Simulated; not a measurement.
# Electron–phonon scattering in Au-Al-Au stack of (111) layers, part 2 of 4

Question: is the lattice of Au-Al-Au stack of (111) layers stable, and if so, what are its coupling constant and resistivity?

DFT LDA, scalar-relativistic, plane waves, PAW.

So far: Set-up; Rough relaxation; Relaxing cell and atoms.

## (4) Relaxing tightly for phonons

No force is left; the cell is relaxed once more with another smearing and tight thresholds.

The input, input.yaml:

```yaml
crystal:
  lattice:
    - [2.9537471146, 0.0, 0.0]
    - [-1.4768735573, 2.5580200376, 0.0]
    - [0.0, 0.0, 33.1530758754]
  atoms:
    - { symbol: Au, position: [0.0, 0.0, 0.1783557144] }
    - { symbol: Al, position: [0.3333333333, 0.6666666667, 0.2364266299] }
    - { symbol: Au, position: [0.6666666667, 0.3333333333, 0.2944975454] }
  periodic: [true, true, false]
kpoints:
  mp_grid: { grid: [12, 12, 1] }
hamiltonian:
  xc: lda
scf:
  occupations: { method: methfessel_paxton, width: 0.2 }
output:
  forces: true
  stress: true
  eigenvalues: true
relax:
  adjacent_minimum: "off"
  f_tol: 0.001
  max_steps: 60
  cell: { stress_2d_tol: 0.002 }
```

On the command line:

```bash
$ dft run input.yaml --threads 4 --pin off --max-ram 16384MiB --backend cpu --events-out ev --progress --plain --runs-dir out
```

Numbers of over 12 decimals in the logs are rounded to 6 here.

The log of the run:

```text
[the first part of the log is left out]
  E_vpaw       = -738.240638  (= ΣTr[D̂ρ^β])
  E_aug_tail   = 0.002564  (compensation charges beyond the density's cutoff)
  E_ewald      = 56529.068721
  E_core_change = 1.101152  (= ΣΔE_core)
  E_smearing   = 0.001464  (= −TS)
  E_closure    = -0.000000  (closes the sum)
  Σ components = -26242.481471   (vs F -26242.481471, Δ=0.00e0)
--- Forces (eV/Å), atoms counted from 1 ---
  atom   1  Au     0.00000000    -0.00000000    -0.00003258
  atom   2  Al    -0.00000000     0.00000000     0.00000000
[...]
P = ½ c Tr σ = 0.0002 N/m
--- Band table (eV; the first three rows and the last of 19) ---
[...]
° read free of the cell's end (the report's vacuum.weakly_bound_levels)
--- Relaxed structure (5 steps of the walk, 4 accepted, 1 SCFs on fresh bases) ---
[...]
cell:  # Å, volume = 251.0560 Å³
    - [2.957046, 0.0, 0]
    - [-1.478523, 2.560877, 0]
    - [0, 0, 33.1530758754]
  atoms:
    - { symbol: Au, position: [1.8111505922331062e-19, 0, 0.178482] }
    - { symbol: Al, position: [0.333333, 0.666667, 0.236427] }
    - { symbol: Au, position: [0.666667, 0.333333, 0.294372] }
```

Elapsed: 13 s, on 4 threads of Arm Neoverse V1, shared host; peak memory 0.55 GiB.

The steps of the relaxation:

```
step  energy less that of the first step (eV)  largest force component (eV/Å)  volume (Å³)
   1                                   0.0000                          0.0047       250.50
   2                                   0.0000                          0.0059       250.72
   3                                   0.0003                          0.0425       251.36
   4                                   0.0000                          0.0008       251.04
   5                                   0.0000                          0.0000       251.06
   6                                  -0.0001                          0.0000       251.06
```

The log counts 1 steps on a newly chosen plane-wave basis, not all of them marked here; energy and pressure can jump at such steps. Relaxation step 3 was tried and not accepted.

```csv
cell as run,before,after,change
a (Å),2.954,2.957,+0.1 %
b (Å),2.954,2.957,+0.1 %
```

Final coordinates:

```xyz
3
Lattice="2.9570 0.0000 0.0000 -1.4785 2.5609 0.0000 0.0000 0.0000 33.1531" Properties=species:S:1:pos:R:3
Au    0.0000    0.0000    5.9172
Al    0.0000    1.7073    7.8383
Au    1.4785    0.8536    9.7593
```

## (5) Phonons: q 2×2×1, k 6×6×1

Before any scattering is computed, the phonons show whether the structure is a minimum.

The input, input.yaml:

```yaml
crystal:
  lattice:
    - [2.9570459928, 0.0, 0.0]
    - [-1.4785229964, 2.5608769499, 0.0]
    - [0.0, 0.0, 33.1530758754]
  atoms:
    - { symbol: Au, position: [0.0, 0.0, 0.178481585] }
    - { symbol: Al, position: [0.3333333333, 0.6666666667, 0.2364266299] }
    - { symbol: Au, position: [0.6666666667, 0.3333333333, 0.2943716748] }
  periodic: [true, true, false]
kpoints:
  mp_grid: { grid: [6, 6, 1] }
hamiltonian:
  xc: lda
scf:
  occupations: { method: methfessel_paxton, width: 0.2 }
output:
  eigenvalues: true
phonons:
  method: dfpt
  qmesh: [2, 2, 1]
  temperatures: { t_max: 1000, t_step: 50 }
  qpath:
    path:
      - [0.0, 0.0, 0.0]
      - [0.5, 0.0, 0.0]
      - [0.33333333, 0.33333333, 0.0]
      - [0.0, 0.0, 0.0]
    npoints: 10
```

The log of the run:

```text
Warning: crystal.symmetry: narrowed to the stabiliser of the run's FFT grids — unitary ops 12 → 6. A phonons.method: dfpt run fills in the rows of the dynamical matrix that it does not solve by its symmetry operations, which is exact only for operations that map its FFT grids onto themselves: filled in by any other, the frequencies could depend on the order in which like atoms are typed, or, by more than the grids' own error, on where the crystal sits among the grids' points. Excluded: 6 operations. The run can therefore solve more perturbations, solve them on more k-points, or both, and cost more. [rest of the remark cut]
[...]
Crystal: 3 atoms, lattice volume = 251.056 Å³
Basis set: ecut = 420 eV, 4791 PW (Γ), exchange–correlation on 40×40×450 points (8 copies of the dense FFT grid, shifted against one another)
Bands: 25, of which v1, the nominal top of the filled ones, is band 21 counted from 1 (20 counted from 0)
Symmetry: 12 space group operations
k-points: 7 of 36 (irreducible under 6 space group operations, time reversal used)
[...]
SCF iter   1: F=—  HF=-26242.338085 eV  |F-HF|=—  |Δ(HF+E_count)|=         —  Δρ=3.92e-3  dr2=3.56e-2  ethr=1.77e-3  ⟨swp⟩=14.1  Hψ=1485  notcnv=0
[...]
SCF iter  11: F=-26242.326147 eV  HF=-26242.326147 eV  |F-HF|=2.91e-11  |Δ(HF+E_count)|=  5.13e-10  S|Δr|=    0.00e0  Δρ=9.36e-9  dr2=1.89e-13  ethr=1.00e-12  ⟨swp⟩=9.0  Hψ=1176  notcnv=0
SCF 1 converged in 11 iterations: F = -26242.326147 eV  dr2 = 1.89e-13
[...]
phonons: the bands overlap, so this run is a metal and interpolates without the dipole-dipole term. If the crystal is really an insulator or semiconductor, its LO-TO splitting is missing
NSCF: frozen V_eff on 7 k-points
[...]
DFPT response loops at q = (0, 0, 0) (fractional): preconditioner auto → none (partly filled bands, converged f_vac=0.757); β = 0.50; Broyden in place of MSR1
[...]
SCF converged after 11 iterations
Stability not checked: this state was not tested for a lower state beside it, because cold or Methfessel-Paxton smearing, or corrected tetrahedra, fill the levels in a way that the test cannot read (fill_not_monotonic; see scf.lower_state_search)
an eigenvalue changed by more than its tolerance at an iteration that met the thresholds in force, so the SCF went on 1 time: the last check found none over its tolerance
Free energy (F): -26242.326147 eV
[...]
Internal energy: -26242.331848 eV  (E = F + TS)
E sigma→0 (E₀):  -26242.327572 eV
Entropy (-TS):   0.005702 eV (1.901 meV/atom)
Fermi energy:    -5.078713 eV
[...]
--- Band table (eV; the first three rows and the last of 7) ---
  k-point 0: bands = [... 17 lower, -8.9107, -8.8241, -8.8241, -7.4058, -5.2885, -0.6138 (-0.6152°), -0.1850, 0.4906]
  k-point 1: bands = [... 17 lower, -9.4439, -9.0251, -8.9166, -6.5253, -4.1025, -0.0653 (-0.0662°), 0.4688, 1.0966]
  k-point 2: bands = [... 17 lower, -8.8467, -8.3256, -8.3235, -4.9479, -3.4784, -1.1312, 0.7822, 1.5813]
  k-point 6: bands = [... 17 lower, -9.7021, -5.8398, -5.8398, -4.2642, -2.3979, -2.3979, -1.6936, 0.3425]
  ° read free of the cell's end (the report's vacuum.weakly_bound_levels)
--- Phonons (Γ-DFPT): 6 representative perturbations + reference (Σ response iterations 30) ---
  ASR residual: 2.226e-5 → 0.000e0 eV/Å²; symmetrization residual: 1.569e-5 eV/Å²
  The last average, over the group as it would stand without the narrowing to the FFT grids, took up to 3.637e-6 eV/Å² of the zone centre's force constants
  ASR residual per site (eV/Å²): 1.01e-5 2.23e-5 4.14e-6
  Γ frequencies (cm⁻¹): 0.00 0.00 0.00 48.54 48.54 91.95 184.57 184.57 371.15
--- Phonons (arbitrary-q DFPT): 2 irreducible q on the 2×2×1 mesh ---
  q = [0.0000, 0.0000, 0.0000] (star 1, of the zone-centre solve; hermiticity 2.45e-6, symmetrization 2.99e-12, taken by the last average 2.84e-7): -0.00 -0.00 -0.00 48.54 48.54 91.95 184.57 184.57 371.15
  q = [0.0000, -0.5000, 0.0000] (star 3, 9 solved perturbations on 13 of 36 k-point pairs; hermiticity 1.47e-5, symmetrization 9.03e-6, taken by the last average 3.52e-7): 45.64 54.46 59.20 76.90 80.92 112.15 216.14 292.88 311.04
  sum rule: each row above includes the acoustic sum rule's correction from the zone centre's row sums; it moved no ω² by more than (0.47 cm⁻¹)²
  mesh force constants: q→R imaginary residual 2.06e-17; ASR residual 2.226e-5 → 0.000e0 eV/Å²; symmetrization residual 5.329e-15 eV/Å²
  interpolated dispersion: 31 rows × 9 modes
  density of states and harmonic sums: on the 24×24×1 q-mesh, interpolated from the force constants of a 2×2×1 supercell (no non-analytic term)
  largest difference from the sums on the solved wave vectors: F 1.52e-1 eV, S 2.00e-4 and C_V 4.80e-5 eV/K
  zero-point energy: 0.073870 eV/cell   skipped modes (ω ≤ 0): 16, of them read as no rigid motion or as one in doubt: 13 (1.875e-1 modes/cell left out, lowest -17.95 cm⁻¹)   left out of the sums: 2.14e-2 of the cell's modes: C_V's classical limit lies that fraction below 3 k_B per atom; for a crystal, a wire or a layer, F and S can be off by more, and a phonons.interpolated_qmesh denser along its periods is the remedy for the sampling
```

It took 43 s on 4 threads; peak memory 0.76 GiB.

In the SCF lines HF is the Harris–Foulkes energy and dr2 the Hartree energy of the density residual, in eV; the loop may stop once dr2 is under the threshold and the program's other checks hold. Hψ counts applications of the Hamiltonian.

Numbers from this step:

```
share of imaginary modes in the plain interpolation between solved wavevectors : 0.0181
highest frequency, solved or plainly interpolated                              : 371.1 cm⁻¹
```

Solved on the 2×2×1 mesh alone; all other wavevectors are interpolated. Phonon branches along the path, in cm⁻¹:

| point | branch 1 | branch 2 | branch 3 | branch 4 | branch 5 | branch 6 | branch 7 | branch 8 | branch 9 |
| --- | --- | --- | --- | --- | --- | --- | --- | --- | --- |
| Γ | 0 | 0 | 0 | 48 | 48 | 92 | 185 | 185 | 371 |
| halfway | 19 | 33 | 54 | 69 | 85 | 86 | 201 | 255 | 334 |
| M | 46 | 54 | 59 | 77 | 81 | 112 | 216 | 293 | 311 |
| halfway | 48 | 60 | 65 | 75 | 85 | 106 | 239 | 288 | 302 |
| K | 55 | 60 | 60 | 90 | 90 | 94 | 277 | 277 | 282 |
| halfway | 19 | 50 | 53 | 75 | 81 | 90 | 213 | 264 | 324 |
| Γ | 0 | 0 | 0 | 48 | 48 | 92 | 185 | 185 | 371 |

The phonon branches as a text plot (rows in cm⁻¹):

```
    363 |*******                                           ******
    347 |       **                                    *****
    331 |         **                                **
    314 |           ****  ********                **
    298 |               **************       *****
    282 |             **          ******************
    266 |           **                ***  **       **
    250 |         **                **       **       ***
    233 |       **              ****           ***
    217 |     **      **********                  ****   **
    201 |   **  ******                                *******
    185 |*******                                           ******
    169 |
    152 |
    136 |
    120 |                   ***
    104 |             ******   *********   *********
     88 |**************************************   ***************
     71 |     ************************     ****************
     55 |************************************************  ******
     39 |   **    *************              *****    *******
     23 | **********                              ****   *******
      7 |***                                                 ****
    -10 | ********                                    **********
         Γ                   M           K                      Γ
```

Lowest modes at the softest wavevector of the mesh. The modes at q = (0.500, 0.000, 0.000) (shares of kinetic energy by element, %):

| mode | frequency (cm⁻¹) | Au % | Al % |
| --- | --- | --- | --- |
| 1 | 45.6 | 97 | 3 |
| 2 | 54.5 | 97 | 3 |
| 3 | 59.2 | 100 | 0 |
| 4 | 76.9 | 100 | 0 |
| 5 | 80.9 | 93 | 7 |
| 6 | 112.1 | 100 | 0 |

Displacements in mode 1 (45.6 cm⁻¹), the largest set to 1, in the home cell:
```
Au1  0.58 -1.00  0.00
Al2  0.39 -0.68  0.00
Au3  0.58 -1.00  0.00
```

Displacements in mode 5 (80.9 cm⁻¹), the largest set to 1, in the home cell:
```
Au1  0.90  0.52 -0.07
Al2 -0.41 -0.23  1.00
Au3  0.90  0.52 -0.07
```

Among the solved wavevectors the lowest mode, translations apart, is 45.6 cm⁻¹, so these are real on this k mesh.

[end of part 2 of 4]

[Logs are printed without paths, hosts, clocks, repeated set-up lines and the standing remarks that a program may print on its own settings, such as how far it seeks lower states.]

[Hosts, paths, dates, database ids (printed as entryN), source tags and the programs' standing remarks are cut or masked in the printed files.]
